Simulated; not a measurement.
# A breaking trace: O, between Ni (111) faces with pyramids, part 4 of 7

Wanted: the geometry, energy and conductance at each step of a pull.

DFT PBE, plane waves, PAW; relaxation of a junction, electrodes held but for their tips (the session's first sound run).

So far, conductance of the junction (G₀): step 3 (transmission between the leads, displacement 0 Å) 0.894; step 5 (other starting moments, displacement 0.3 Å) 0.879.

### 6. Relaxation of the scattering region, displacement 0.6 Å

This step: DFT PBE, plane waves, PAW; relaxation of a junction, electrodes held but for their tips.

The electrodes are moved to a displacement of 0.6 Å, starting from the last relaxed geometry, with the added length put in thirds behind each tip atom and into one gap between the tips; the free atoms then relax.

The cell differs from the one that the last finished run ended in (c 21.916 → 22.216 Å).

input.yaml reads:

```yaml
crystal:
  lattice:
    - [7.4670476093, 0.0, 0.0]
    - [3.7335238047, 6.4666529209, 0.0]
    - [0.0, 0.0, 22.2159383153]
  atoms:
    - { symbol: Ni, position: [0.722222222, 0.722222222, 0.0], spin: 0.66 }
    - { symbol: Ni, position: [0.722222222, 0.055555556, 0.0], spin: 0.66 }
    - { symbol: Ni, position: [0.722222222, 0.388888889, 0.0], spin: 0.66 }
    - { symbol: Ni, position: [0.055555556, 0.722222222, 0.0], spin: 0.66 }
    - { symbol: Ni, position: [0.055555556, 0.055555556, 0.0], spin: 0.63 }
    - { symbol: Ni, position: [0.055555556, 0.388888889, 0.0], spin: 0.63 }
    - { symbol: Ni, position: [0.388888889, 0.722222222, 0.0], spin: 0.66 }
    - { symbol: Ni, position: [0.388888889, 0.055555556, 0.0], spin: 0.63 }
    - { symbol: Ni, position: [0.388888889, 0.388888889, 0.0], spin: 0.66 }
    - { symbol: Ni, position: [0.833333333, 0.833333333, 0.091478151], spin: 0.68 }
    - { symbol: Ni, position: [0.833333333, 0.166666667, 0.091478151], spin: 0.67 }
    - { symbol: Ni, position: [0.833333333, 0.5, 0.091478151], spin: 0.67 }
    - { symbol: Ni, position: [0.166666667, 0.833333333, 0.091478151], spin: 0.67 }
    - { symbol: Ni, position: [0.166666667, 0.166666667, 0.091478151], spin: 0.67 }
    - { symbol: Ni, position: [0.166666667, 0.5, 0.091478151], spin: 0.67 }
    - { symbol: Ni, position: [0.5, 0.833333333, 0.091478151], spin: 0.67 }
    - { symbol: Ni, position: [0.5, 0.166666667, 0.091478151], spin: 0.67 }
    - { symbol: Ni, position: [0.5, 0.5, 0.091478151], spin: 0.7 }
    - { symbol: Ni, position: [0.944444444, 0.944444444, 0.182956301], spin: 0.73 }
    - { symbol: Ni, position: [0.944444444, 0.277777778, 0.182956301], spin: 0.68 }
    - { symbol: Ni, position: [0.944444444, 0.611111111, 0.182956301], spin: 0.73 }
    - { symbol: Ni, position: [0.277777778, 0.944444444, 0.182956301], spin: 0.68 }
    - { symbol: Ni, position: [0.277777778, 0.277777778, 0.182956301], spin: 0.68 }
    - { symbol: Ni, position: [0.277777778, 0.611111111, 0.182956301], spin: 0.67 }
    - { symbol: Ni, position: [0.611111111, 0.944444444, 0.182956301], spin: 0.73 }
    - { symbol: Ni, position: [0.611111111, 0.277777778, 0.182956301], spin: 0.67 }
    - { symbol: Ni, position: [0.611111111, 0.611111111, 0.182956301], spin: 0.67 }
    - { symbol: Ni, position: [0.395108346, 0.395108346, 0.272814653], spin: 0.91 }
    - { symbol: Ni, position: [0.709783309, 0.395108346, 0.272814653], spin: 0.91 }
    - { symbol: Ni, position: [0.395108346, 0.709783309, 0.272814653], spin: 0.91 }
    - { symbol: Ni, position: [0.5, 0.5, 0.371838524], spin: 0.87 }
    - { symbol: O, position: [0.5, 0.5, 0.45201808], spin: 0.3 }
    - { symbol: Ni, position: [0.5, 0.5, 0.536711846], spin: 0.87 }
    - { symbol: Ni, position: [0.604872076, 0.604872076, 0.635726014], spin: 0.91 }
    - { symbol: Ni, position: [0.290255849, 0.604872076, 0.635726014], spin: 0.91 }
    - { symbol: Ni, position: [0.604872076, 0.290255849, 0.635726014], spin: 0.91 }
    - { symbol: Ni, position: [0.388888889, 0.388888889, 0.725565548], spin: 0.67 }
    - { symbol: Ni, position: [0.388888889, 0.722222222, 0.725565548], spin: 0.67 }
    - { symbol: Ni, position: [0.388888889, 0.055555556, 0.725565548], spin: 0.73 }
    - { symbol: Ni, position: [0.722222222, 0.388888889, 0.725565548], spin: 0.67 }
    - { symbol: Ni, position: [0.722222222, 0.722222222, 0.725565548], spin: 0.68 }
    - { symbol: Ni, position: [0.722222222, 0.055555556, 0.725565548], spin: 0.68 }
    - { symbol: Ni, position: [0.055555556, 0.388888889, 0.725565548], spin: 0.73 }
    - { symbol: Ni, position: [0.055555556, 0.722222222, 0.725565548], spin: 0.68 }
    - { symbol: Ni, position: [0.055555556, 0.055555556, 0.725565548], spin: 0.73 }
    - { symbol: Ni, position: [0.5, 0.5, 0.817043699], spin: 0.7 }
    - { symbol: Ni, position: [0.5, 0.833333333, 0.817043699], spin: 0.67 }
    - { symbol: Ni, position: [0.5, 0.166666667, 0.817043699], spin: 0.67 }
    - { symbol: Ni, position: [0.833333333, 0.5, 0.817043699], spin: 0.67 }
    - { symbol: Ni, position: [0.833333333, 0.833333333, 0.817043699], spin: 0.67 }
    - { symbol: Ni, position: [0.833333333, 0.166666667, 0.817043699], spin: 0.67 }
    - { symbol: Ni, position: [0.166666667, 0.5, 0.817043699], spin: 0.67 }
    - { symbol: Ni, position: [0.166666667, 0.833333333, 0.817043699], spin: 0.67 }
    - { symbol: Ni, position: [0.166666667, 0.166666667, 0.817043699], spin: 0.68 }
    - { symbol: Ni, position: [0.611111111, 0.611111111, 0.908521849], spin: 0.66 }
    - { symbol: Ni, position: [0.611111111, 0.944444444, 0.908521849], spin: 0.63 }
    - { symbol: Ni, position: [0.611111111, 0.277777778, 0.908521849], spin: 0.66 }
    - { symbol: Ni, position: [0.944444444, 0.611111111, 0.908521849], spin: 0.63 }
    - { symbol: Ni, position: [0.944444444, 0.944444444, 0.908521849], spin: 0.63 }
    - { symbol: Ni, position: [0.944444444, 0.277777778, 0.908521849], spin: 0.66 }
    - { symbol: Ni, position: [0.277777778, 0.611111111, 0.908521849], spin: 0.66 }
    - { symbol: Ni, position: [0.277777778, 0.944444444, 0.908521849], spin: 0.66 }
    - { symbol: Ni, position: [0.277777778, 0.277777778, 0.908521849], spin: 0.66 }
magnetization:
  spin_polarized: true
kpoints:
  mp_grid: { grid: [2, 2, 1] }
scf:
  occupations: { method: fermi_dirac, width: 0.1 }
hamiltonian:
  xc: pbe
relax:
  constraints:
    - { sites: [0, 1, 2, 3, 4, 5, 6, 7, 8, 9, 10, 11, 12, 13, 14, 15, 16, 17, 18, 19, 20, 21, 22, 23, 24, 25, 26, 36, 37, 38, 39, 40, 41, 42, 43, 44, 45, 46, 47, 48, 49, 50, 51, 52, 53, 54, 55, 56, 57, 58, 59, 60, 61, 62] }
  f_tol: 0.05
  max_steps: 45
```

Launch:

```
> dft run input.yaml --threads 16 --pin off --max-ram 61440MiB --backend cuda --events-out ev --progress --plain --runs-dir out
```

Numbers of over 12 decimals in the logs are rounded to 6 here.

The log of the run:

```text
[...]
Crystal: 63 atoms, lattice volume = 1072.737 Å³
Basis set: ecut = 420 eV, 20943 PW (Γ), exchange–correlation on 100×100×300 points (8 copies of the dense FFT grid, shifted against one another)
Bands: 700, of which v1, the nominal top of the filled ones, is band 561 counted from 1 (560 counted from 0)
Symmetry: 6 space group operations
[...]
k-points: 2 of 4
[...]
Starting moments: Σ|m| = 43.82 μB on 63 of 63 sites
[...]
- { symbol: Ni, position: [0.388888889, 0.722222, 0.0] }
    - { symbol: Ni, position: [0.388889, 0.055556, 0.0] }
    - { symbol: Ni, position: [0.388889, 0.388888889, 0.0] }
    - { symbol: Ni, position: [0.833333, 0.833333, 0.091478] }
[...]
- { symbol: O, position: [0.500000, 0.5, 0.454301] }
[...]
- { symbol: Ni, position: [0.944444444, 0.277777778, 0.908522] }
    - { symbol: Ni, position: [0.277777778, 0.611111, 0.908522] }
    - { symbol: Ni, position: [0.277777778, 0.944444, 0.908522] }
    - { symbol: Ni, position: [0.277778, 0.277778, 0.908522] }
[key lines of the parts left out:]
SCF converged after 12 iterations
```

It took 31 s on 1 × NVIDIA GB200 with 16 threads of Arm Neoverse V2, shared host; peak memory 2 GiB.

Step by step:

```
step  energy less that of the first step (eV)  largest force component (eV/Å)
   1                                   0.0000                          0.6444
   2                                  -0.0119                          0.5631
   3                                  -0.0284                          0.2851
   4                                  -0.0312                          0.0054
   5                                  -0.0312                          0.0055
```

The run keeps the 6 symmetry operations that it works with, so distortions that break them were not tested.

The atoms that moved most (Å):

```
atom      dx      dy      dz  length
 O32   0.000   0.000   0.051   0.051
Ni31   0.000   0.000   0.029   0.029
Ni33   0.000   0.000  -0.027   0.027
Ni34  -0.004  -0.003  -0.020   0.021
Ni36   0.000   0.005  -0.020   0.021
Ni35   0.004  -0.003  -0.020   0.021
Ni29  -0.005   0.003   0.020   0.021
Ni30   0.000  -0.005   0.020   0.021
```

The largest force component on a free atom ends at 0.005 eV/Å, under the limit of 0.05. The apex atoms end 3.61 Å apart, and their nearest bridge atoms lie at 1.80 Å (Ni–O) and 1.80 Å (Ni–O).

### 7. The open system, displacement 0.6 Å

This step: DFT PBE, plane waves, PAW; transmission of a junction between electrodes.

The transmission is computed for this geometry in the same way.

input.yaml reads:

```yaml
crystal:
  lattice:
    - [7.4670476093, 0.0, 0.0]
    - [3.7335238047, 6.4666529209, 0.0]
    - [0.0, 0.0, 22.2159383153]
  atoms:
    - { symbol: Ni, position: [0.722222222, 0.722222222, 0.0], spin: 0.67 }
    - { symbol: Ni, position: [0.722222222, 0.055555556, 0.0], spin: 0.67 }
    - { symbol: Ni, position: [0.722222222, 0.388888889, 0.0], spin: 0.67 }
    - { symbol: Ni, position: [0.055555556, 0.722222222, 0.0], spin: 0.67 }
    - { symbol: Ni, position: [0.0555555557, 0.0555555557, 0.0], spin: 0.67 }
    - { symbol: Ni, position: [0.0555555557, 0.3888888887, 0.0], spin: 0.67 }
    - { symbol: Ni, position: [0.388888889, 0.722222222, 0.0], spin: 0.67 }
    - { symbol: Ni, position: [0.3888888887, 0.0555555557, 0.0], spin: 0.67 }
    - { symbol: Ni, position: [0.388888889, 0.388888889, 0.0], spin: 0.67 }
    - { symbol: Ni, position: [0.8333333333, 0.8333333333, 0.091478151], spin: 0.67 }
    - { symbol: Ni, position: [0.833333333, 0.166666667, 0.091478151], spin: 0.67 }
    - { symbol: Ni, position: [0.833333333, 0.5, 0.091478151], spin: 0.67 }
    - { symbol: Ni, position: [0.166666667, 0.833333333, 0.091478151], spin: 0.67 }
    - { symbol: Ni, position: [0.1666666667, 0.1666666667, 0.091478151], spin: 0.67 }
    - { symbol: Ni, position: [0.166666667, 0.5, 0.091478151], spin: 0.67 }
    - { symbol: Ni, position: [0.5, 0.833333333, 0.091478151], spin: 0.67 }
    - { symbol: Ni, position: [0.5, 0.166666667, 0.091478151], spin: 0.67 }
    - { symbol: Ni, position: [0.5, 0.5, 0.091478151], spin: 0.67 }
    - { symbol: Ni, position: [0.9444444443, 0.9444444443, 0.182956301], spin: 0.67 }
    - { symbol: Ni, position: [0.944444444, 0.277777778, 0.182956301], spin: 0.67 }
    - { symbol: Ni, position: [0.9444444443, 0.6111111113, 0.182956301], spin: 0.67 }
    - { symbol: Ni, position: [0.277777778, 0.944444444, 0.182956301], spin: 0.67 }
    - { symbol: Ni, position: [0.277777778, 0.277777778, 0.182956301], spin: 0.67 }
    - { symbol: Ni, position: [0.277777778, 0.611111111, 0.182956301], spin: 0.67 }
    - { symbol: Ni, position: [0.6111111113, 0.9444444443, 0.182956301], spin: 0.67 }
    - { symbol: Ni, position: [0.611111111, 0.277777778, 0.182956301], spin: 0.67 }
    - { symbol: Ni, position: [0.611111111, 0.611111111, 0.182956301], spin: 0.67 }
    - { symbol: Ni, position: [0.3955322643, 0.3955322643, 0.2737056983], spin: 0.91 }
    - { symbol: Ni, position: [0.7089354715, 0.3955322643, 0.2737056983], spin: 0.91 }
    - { symbol: Ni, position: [0.3955322643, 0.7089354715, 0.2737056983], spin: 0.91 }
    - { symbol: Ni, position: [0.5, 0.5, 0.3731226728], spin: 0.94 }
    - { symbol: O, position: [0.5, 0.5, 0.4543009283], spin: 0.34 }
    - { symbol: Ni, position: [0.5, 0.5, 0.5354755259], spin: 0.94 }
    - { symbol: Ni, position: [0.6044778252, 0.6044778252, 0.6348171463], spin: 0.91 }
    - { symbol: Ni, position: [0.2910443497, 0.6044778252, 0.6348171463], spin: 0.91 }
    - { symbol: Ni, position: [0.6044778252, 0.2910443497, 0.6348171463], spin: 0.91 }
    - { symbol: Ni, position: [0.388888889, 0.388888889, 0.725565548], spin: 0.67 }
    - { symbol: Ni, position: [0.388888889, 0.722222222, 0.725565548], spin: 0.67 }
    - { symbol: Ni, position: [0.3888888887, 0.0555555557, 0.725565548], spin: 0.67 }
    - { symbol: Ni, position: [0.722222222, 0.388888889, 0.725565548], spin: 0.67 }
    - { symbol: Ni, position: [0.722222222, 0.722222222, 0.725565548], spin: 0.67 }
    - { symbol: Ni, position: [0.722222222, 0.055555556, 0.725565548], spin: 0.67 }
    - { symbol: Ni, position: [0.0555555557, 0.3888888887, 0.725565548], spin: 0.67 }
    - { symbol: Ni, position: [0.055555556, 0.722222222, 0.725565548], spin: 0.67 }
    - { symbol: Ni, position: [0.0555555557, 0.0555555557, 0.725565548], spin: 0.67 }
    - { symbol: Ni, position: [0.5, 0.5, 0.817043699], spin: 0.67 }
    - { symbol: Ni, position: [0.5, 0.833333333, 0.817043699], spin: 0.67 }
    - { symbol: Ni, position: [0.5, 0.166666667, 0.817043699], spin: 0.67 }
    - { symbol: Ni, position: [0.833333333, 0.5, 0.817043699], spin: 0.67 }
    - { symbol: Ni, position: [0.8333333333, 0.8333333333, 0.817043699], spin: 0.67 }
    - { symbol: Ni, position: [0.833333333, 0.166666667, 0.817043699], spin: 0.67 }
    - { symbol: Ni, position: [0.166666667, 0.5, 0.817043699], spin: 0.67 }
    - { symbol: Ni, position: [0.166666667, 0.833333333, 0.817043699], spin: 0.67 }
    - { symbol: Ni, position: [0.1666666667, 0.1666666667, 0.817043699], spin: 0.67 }
    - { symbol: Ni, position: [0.611111111, 0.611111111, 0.908521849], spin: 0.67 }
    - { symbol: Ni, position: [0.6111111113, 0.9444444443, 0.908521849], spin: 0.67 }
    - { symbol: Ni, position: [0.611111111, 0.277777778, 0.908521849], spin: 0.67 }
    - { symbol: Ni, position: [0.9444444443, 0.6111111113, 0.908521849], spin: 0.67 }
    - { symbol: Ni, position: [0.9444444443, 0.9444444443, 0.908521849], spin: 0.67 }
    - { symbol: Ni, position: [0.944444444, 0.277777778, 0.908521849], spin: 0.67 }
    - { symbol: Ni, position: [0.277777778, 0.611111111, 0.908521849], spin: 0.67 }
    - { symbol: Ni, position: [0.277777778, 0.944444444, 0.908521849], spin: 0.67 }
    - { symbol: Ni, position: [0.277777778, 0.277777778, 0.908521849], spin: 0.67 }
magnetization:
  spin_polarized: true
kpoints:
  mp_grid: { grid: [4, 4, 1] }
scf:
  occupations: { method: fermi_dirac, width: 0.1 }
hamiltonian:
  xc: pbe
output:
  transmission:
    leads: [[54, 0]]
    e_range: [-0.42, 0.42]
    de: 0.035
    kmesh: [4, 4]
  write_potential: true
  write_density: true
  volumetric_format: npy
```

The log of the run:

```text
[...]
Crystal: 63 atoms, lattice volume = 1072.737 Å³
Basis set: ecut = 420 eV, 20943 PW (Γ)
Bands: 700, of which v1, the nominal top of the filled ones, is band 561 counted from 1 (560 counted from 0)
Symmetry: 6 space group operations
[...]
k-points: 4 of 16 (time reversal used)
[...]
Starting moments: Σ|m| = 43.86 μB on 63 of 63 sites
[...]
SCF converged after 48 iterations
[...]
--- Transmission ---
  basis      : 421 plane waves across, 32 finite elements along
  points     : 4, standing for a mesh of 4 x 4
  on the GPU : 4 up, 4 down of these points
[...]
filled         : 5.2 meV under the level at which it is neutral
    channels       : 5.812500e0 up, 1.400000e1 down
[...]
junction   : crystal 0 to crystal 0, -0.33 to 19.86 Å
    transmission   : 3.282129e-1 up, 1.268958e0 down
[...]
resistance     : 6.1616e-3 Ω µm² beyond half of each lead's own
```

Run time: 1.9 min. Hardware: 1 × NVIDIA GB200 with 16 threads; peak memory 7.2 GiB; 17 min of CPU time.

Table of transmission by energy, zero at the Fermi level:

```
energy (eV)  spin up  spin down
     -0.420    0.859       1.29
     -0.385    0.744       1.16
     -0.350    0.650       1.61
     -0.315    0.569       2.39
     -0.245    0.438       2.70
     -0.210    0.386       2.18
     -0.175    0.344       1.80
     -0.140    0.322       1.70
     -0.105    0.309       1.41
     -0.070    0.316       1.47
     -0.035    0.333       1.37
      0.000    0.328       1.27
      0.035    0.316       1.71
      0.070    0.304       2.02
      0.105    0.296       2.38
      0.140    0.288       2.23
      0.175    0.282       2.01
      0.210    0.274       1.86
      0.245    0.265       1.35
      0.315    0.245       1.21
      0.350    0.234       1.24
      0.385    0.225       1.31
      0.420    0.219       1.40
```

The conductance is 0.914 G₀. The conductance is 1.0 times that of the last run that gave one. The lead's Hamiltonian steps by 14.8 meV, which the program lets pass, though it counts in the error estimate. The largest term of the program's error estimate is 132 %, from band edges of the leads and from resonances.

[end of part 4 of 7]

[Logs are printed without paths, hosts, clocks, repeated set-up lines and the standing remarks that a program may print on its own settings, such as how far it seeks lower states.]

[Hosts, paths, dates, database ids (printed as entryN), source tags and the programs' standing remarks are cut or masked in the printed files.]
